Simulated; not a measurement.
# Simulated STM of Ni monolayer on Al(100), started ferromagnetic, part 4 of 5

Aim: Tersoff-Hamann images and vacuum spectra of Ni monolayer on Al(100), started ferromagnetic.

Plane-wave DFT, PBE, built-in PAW (the session's first sound run).

So far, work function, upper face (eV): step 2 (relaxation) 4.27; step 3 (images and spectra) 4.24.

## (4) Another functional: hamiltonian.xc = "lda"

This step: plane-wave DFT, LDA, built-in PAW; Tersoff-Hamann images, but for the change named below.

The geometry is kept and the functional is LDA; other changes against the main runs: but for the change named below files.

Contents of input.yaml:

```yaml
crystal:
  lattice:
    - [4.05, 0.0, 0.0]
    - [0.0, 4.05, 0.0]
    - [0.0, 0.0, 25.1]
  atoms:
    - { symbol: Al, position: [0.0, 0.0, 0.3386454183] }
    - { symbol: Al, position: [0.5, 0.5, 0.3386454183] }
    - { symbol: Al, position: [0.0, 0.5, 0.4193227092] }
    - { symbol: Al, position: [0.5, 0.0, 0.4193227092] }
    - { symbol: Al, position: [0.0, 0.0, 0.5023259436] }
    - { symbol: Al, position: [0.5, 0.5, 0.5023259436] }
    - { symbol: Al, position: [0.0, 0.5, 0.5855510615] }
    - { symbol: Al, position: [0.5, 0.0, 0.5855510615] }
    - { symbol: Ni, position: [0.0, 0.0, 0.6367316448], spin: 3.0 }
    - { symbol: Ni, position: [0.5, 0.5, 0.6367316448], spin: 3.0 }
magnetization:
  spin_polarized: true
kpoints:
  mp_grid: { grid: [16, 16, 1] }
hamiltonian:
  xc: lda
scf:
  occupations: { method: fermi_dirac, width: 0.05 }
  convergence: { dr2_threshold: 1.0e-09 }
  n_extra_bands: 22
efield:
  axis: 3
  dipole_correction: true
  ramp_position: 0.97
  ramp_width: 0.06
output:
  band_densities: [{ e_range: [-1.0, 0] }, { e_range: [0, 1.0] }]
  write_potential: true
  write_density: true
  volumetric_format: npy
```

Started as:

```sh
> dft run input.yaml --threads 4 --pin off --max-ram 6144MiB --backend cpu --events-out ev --progress --plain --runs-dir out
```

Numbers of over 12 decimals in the logs are rounded to 6 here.

The log of the run:

```text
[...]
Crystal: 10 atoms, lattice volume = 411.703 Å³
Basis set: ecut = 420 eV, 8099 PW (Γ)
Bands: 52, of which v1, the nominal top of the filled ones, is band 30 counted from 1 (29 counted from 0)
Symmetry: 16 space group operations
k-points: 45 of 256
[...]
Starting moments: Σ|m| = 6 μB on 2 of 10 sites
[...]
SCF iter   1: F=—  HF=-15646.637928 eV  |F-HF|=—  |Δ(HF+E_count)|=         —  Δρ=6.07e-2 (↑5.27e-2 ↓6.07e-2)  dr2=1.94e1  dr2_m=1.16e1  M=0.452 μB ∫|m|=0.646 μB  β_m=0.34  ethr=3.10e-3  p=-0.000 e·Å  D=-4.88e-7 V/Å  ΔV_dip=0.00 eV  dr2_dipole=4.02e0  V_vac-E_F(+/−)=7.02/7.02 eV  ⟨swp⟩=9.4  Hψ=26551  notcnv=0  defer=377
[...]
SCF iter  13: F=-15647.426385 eV  HF=-15647.426385 eV  |F-HF|=8.91e-11  |Δ(HF+E_count)|=  9.28e-11  Δρ=9.14e-8 (↑7.33e-8 ↓9.14e-8)  dr2=6.94e-11  dr2_m=3.27e-13  M=-0.000 μB ∫|m|=0.000 μB  ethr=1.00e-12  p=-0.016 e·Å  D=-7.24e-3 V/Å  ΔV_dip=0.18 eV  dr2_dipole=4.86e-13  V_vac-E_F(+/−)=4.60/4.41 eV  ⟨swp⟩=3.9  Hψ=13282  notcnv=0
SCF 1 converged in 13 iterations: F = -15647.426385 eV  dr2 = 6.94e-11
[...]
SCF converged after 13 iterations
Magnetization: -0.0000 μB (30.0000 up, 30.0000 down)
Absolute magnetization: 0.0000 μB (∫|ρ↑−ρ↓|, with the PAW one-centre terms)
[...]
Per-site moments (μB) at R_I (Å): [(9.630858126814788e-9, 1.181310), (9.630858126814786e-9, 1.181310), (5.371634031240655e-9, 1.181310), (5.371634031240654e-9, 1.181310), (1.2983610517153121e-8, 1.181310), (1.2983610517153124e-8, 1.181310), (1.657850684541284e-8, 0.989218), (1.657850684541285e-8, 0.989218), (-1.97410399544663e-7, 0.989218), (-1.97410399544663e-7, 0.989218)]
Free energy (F): -15647.426385 eV
[...]
Internal energy: -15647.387177 eV  (E = F + TS)
E sigma→0 (E₀):  -15647.406781 eV
Entropy (-TS):   -0.039208 eV (-3.921 meV/atom)
Fermi energy:    0.598518 eV
Dipole field:    D = -0.007239 V/Å  (p = -0.016471 e·Å, saw-weighted, corrected)
Work function:   Φ+ = 4.5960 eV   Φ− = 4.4143 eV
[...]
--- Band table (eV; the first three rows and the last of 90) ---
  k-point 0 ↑: bands = [... 26 lower, -0.0520, -0.0520, 0.1374, 0.5605, 1.0644, 1.0972, 1.4002, 1.4002, ... 18 higher]
  k-point 1 ↑: bands = [... 26 lower, -0.0416, 0.1104, 0.3006, 0.6121, 0.9735, 1.1726, 1.4535, 1.6060, ... 18 higher]
  k-point 2 ↑: bands = [... 26 lower, -0.0807, 0.1180, 0.4254, 0.7572, 1.1407, 1.4059, 1.5978, 2.0796, ... 18 higher]
  k-point 44 ↓: bands = [... 26 lower, -0.4559, -0.4559, -0.2760, -0.2760, -0.2553, -0.2553, 0.6692, 0.6692, ... 18 higher]
--- Band densities, each state counted as filled ---
  window                                       electrons  max residual (eV)  cut levels
  e_range: [-1, 0]                   3.136719 + 3.136719             5.1e-6           0
  e_range: [0, 1]                    2.414062 + 2.414062             4.5e-4           0
```

Run time: 73 s. Hardware: 4 threads of Arm Neoverse V2, shared host; peak memory 2.2 GiB; 4.8 min of CPU time.

Numbers from this step:

- energy at zero smearing: -15647.4068 eV
- work function, upper face: 4.596 eV
- work function, lower face: 4.414 eV
- dipole along the normal: -0.01647 e·Å
- decay constant at -1 V: 1.306 Å⁻¹
- decay constant at +1 V: 1.046 Å⁻¹
- step between the vacuum levels: 0.1817 eV

Tip height over the top atom over a1 and a2. Constant current at the density 4.855e-04 e/Å^3, sample bias -1 V.

Values in Å, 12 rows by 16 columns, each cell a mean:
```
2.62 2.60 2.58 2.53 2.48 2.43 2.38 2.35 2.34 2.36 2.40 2.45 2.51 2.55 2.59 2.61
2.58 2.57 2.55 2.52 2.48 2.44 2.42 2.40 2.39 2.40 2.43 2.46 2.50 2.53 2.56 2.58
2.52 2.51 2.50 2.49 2.48 2.48 2.47 2.47 2.47 2.47 2.47 2.48 2.49 2.50 2.51 2.51
2.44 2.45 2.45 2.47 2.49 2.51 2.53 2.54 2.54 2.54 2.52 2.50 2.48 2.46 2.45 2.44
2.37 2.38 2.41 2.46 2.50 2.54 2.58 2.60 2.60 2.59 2.56 2.53 2.48 2.44 2.40 2.37
2.33 2.35 2.39 2.45 2.51 2.56 2.60 2.62 2.62 2.61 2.58 2.54 2.48 2.42 2.37 2.34
2.34 2.36 2.40 2.45 2.51 2.55 2.59 2.61 2.62 2.60 2.58 2.53 2.48 2.43 2.38 2.35
2.39 2.40 2.43 2.46 2.50 2.53 2.56 2.58 2.58 2.57 2.55 2.52 2.48 2.44 2.42 2.40
2.47 2.47 2.47 2.48 2.49 2.50 2.51 2.51 2.52 2.51 2.50 2.49 2.48 2.48 2.47 2.47
2.54 2.54 2.52 2.50 2.48 2.46 2.45 2.44 2.44 2.45 2.45 2.47 2.49 2.51 2.53 2.54
2.60 2.59 2.56 2.52 2.48 2.44 2.40 2.37 2.37 2.38 2.41 2.46 2.50 2.54 2.58 2.60
2.62 2.61 2.58 2.54 2.48 2.42 2.37 2.34 2.33 2.35 2.39 2.45 2.51 2.56 2.60 2.62
```
Columns: a1 from 0 to 0.967; rows upwards: a2 from 0 to 0.967.

Tip height over the top atom over a1 and a2. Constant current at the density 4.855e-04 e/Å^3, sample bias -1 V, tip polarisation 0.4 along the up spin.

Ten even steps from '_' (2.32 Å) to '@' (2.63 Å), each cell a mean:
```
@@@@@@@@%%####**++==--::..__________..::--==++**####%%@@@@@@
@@@@@@%%%%##****++==--::......__......::--==++****##%%%%@@@@
%%%%%%%%####**++++==----::::::..::::::----==++++**####%%%%%%
########******++++======--------------======++++******######
**********++++++++++======================++++++++++********
++++++++++++++++++++++++++**********++++++++++++++++++++++++
--------======++++++****##############****++++++======------
::::::::----==++++****####%%%%%%%%%%####****++++==----::::::
......::::--==++****##%%%%@@@@@@@@@@%%%%##****++==--::::....
______..::--==++**####%%@@@@@@@@@@@@@@%%####**++==--::..____
______..::--==++**####%%@@@@@@@@@@@@@@%%####**++==--::..____
______..::--==++**####%%@@@@@@@@@@@@@@%%####**++==--::..____
__......::--==++****##%%%%@@@@@@@@@@%%%%##****++==--::......
..::::::----==++++**####%%%%%%%%%%%%%%####**++++==----::::::
--------======++++******##############******++++======------
============++++++++++******************++++++++++==========
******++++++++++++++++++++++++++++++++++++++++++++++++++****
########****++++++======--------------======++++++****######
%%%%%%####****++++==----::::::::::::::----==++++****####%%%%
@@@@@@%%%%##****++==--::::..........::::--==++****##%%%%@@@@
@@@@@@@@%%####**++==--::..__________..::--==++**####%%@@@@@@
@@@@@@@@%%####**++==--::..__________..::--==++**####%%@@@@@@
```
Columns: a1 from 0 to 0.967; rows upwards: a2 from 0 to 0.967.

Tip height over the top atom over a1 and a2. Constant current at the density 2.101e-03 e/Å^3, sample bias +1 V.

Values in Å, 12 rows by 16 columns, each cell a mean:
```
2.56 2.56 2.54 2.52 2.49 2.47 2.44 2.43 2.43 2.43 2.45 2.48 2.50 2.53 2.55 2.56
2.54 2.54 2.53 2.51 2.49 2.47 2.46 2.45 2.45 2.45 2.47 2.48 2.50 2.52 2.53 2.54
2.51 2.51 2.50 2.50 2.49 2.49 2.49 2.49 2.49 2.49 2.49 2.49 2.50 2.50 2.51 2.51
2.47 2.47 2.48 2.49 2.50 2.51 2.52 2.52 2.52 2.52 2.51 2.50 2.49 2.48 2.48 2.47
2.44 2.44 2.46 2.48 2.50 2.52 2.54 2.55 2.55 2.55 2.53 2.51 2.49 2.47 2.45 2.44
2.42 2.43 2.45 2.48 2.51 2.53 2.55 2.57 2.57 2.56 2.54 2.52 2.49 2.46 2.44 2.42
2.43 2.43 2.45 2.48 2.50 2.53 2.55 2.56 2.56 2.56 2.54 2.52 2.49 2.47 2.44 2.43
2.45 2.45 2.47 2.48 2.50 2.52 2.53 2.54 2.54 2.54 2.53 2.51 2.49 2.47 2.46 2.45
2.49 2.49 2.49 2.49 2.50 2.50 2.51 2.51 2.51 2.51 2.50 2.50 2.49 2.49 2.49 2.49
2.52 2.52 2.51 2.50 2.49 2.48 2.48 2.47 2.47 2.47 2.48 2.49 2.50 2.51 2.52 2.52
2.55 2.55 2.53 2.51 2.49 2.47 2.45 2.44 2.44 2.44 2.46 2.48 2.50 2.52 2.54 2.55
2.57 2.56 2.54 2.52 2.49 2.46 2.44 2.42 2.42 2.43 2.45 2.48 2.51 2.53 2.55 2.57
```
Columns: a1 from 0 to 0.967; rows upwards: a2 from 0 to 0.967.

Tip height over the top atom over a1 and a2. Constant current at the density 2.101e-03 e/Å^3, sample bias +1 V, tip polarisation 0.4 along the up spin.

Ten even steps from '_' (2.42 Å) to '@' (2.57 Å), each cell a mean:
```
@@@@@@@@%%##**++==--::....__________....::--==++**##%%@@@@@@
@@@@@@%%%%##**++==----::....______....::----==++**##%%%%@@@@
%%%%%%####****++====--::::::......::::::--====++****####%%%%
######******++++======------------------======++++******####
******++++++++++==============================++++++++++****
==============++++++++++++++++++++++++++++++++++============
----------======++++******##########******++++======--------
::::::::----====++****####%%%%%%%%%%####****++====----::::::
........::----==++**####%%%%@@@@@@%%%%####**++==----::......
______..::::--==++**##%%%%@@@@@@@@@@%%%%##**++==--::::..____
______....::--==++**##%%@@@@@@@@@@@@@@%%##**++==--::....____
______....::--==++**##%%@@@@@@@@@@@@@@%%##**++==--::....____
____....::----==++**##%%%%@@@@@@@@@@%%%%##**++==----::....__
....::::::--====++****####%%%%%%%%%%####****++====--::::::..
----------======++++******##########******++++======--------
================++++++++++**********++++++++++==============
++++++++++++++++++==========================++++++++++++++++
######******++++======------------------======++++******####
%%%%%%####****++====----::::::::::::::----====++****####%%%%
@@@@%%%%####**++==----::..............::----==++**####%%%%@@
@@@@@@%%%%##**++==--::::..__________..::::--==++**##%%%%@@@@
@@@@@@@@%%##**++==--::....__________....::--==++**##%%@@@@@@
```
Columns: a1 from 0 to 0.967; rows upwards: a2 from 0 to 0.967.

The work function comes to 4.60 eV, +0.35 eV from the first level.

[end of part 4 of 5]

[Logs are printed without paths, hosts, clocks, repeated set-up lines and the standing remarks that a program may print on its own settings, such as how far it seeks lower states.]

[Hosts, paths, dates, database ids (printed as entryN), source tags and the programs' standing remarks are cut or masked in the printed files.]
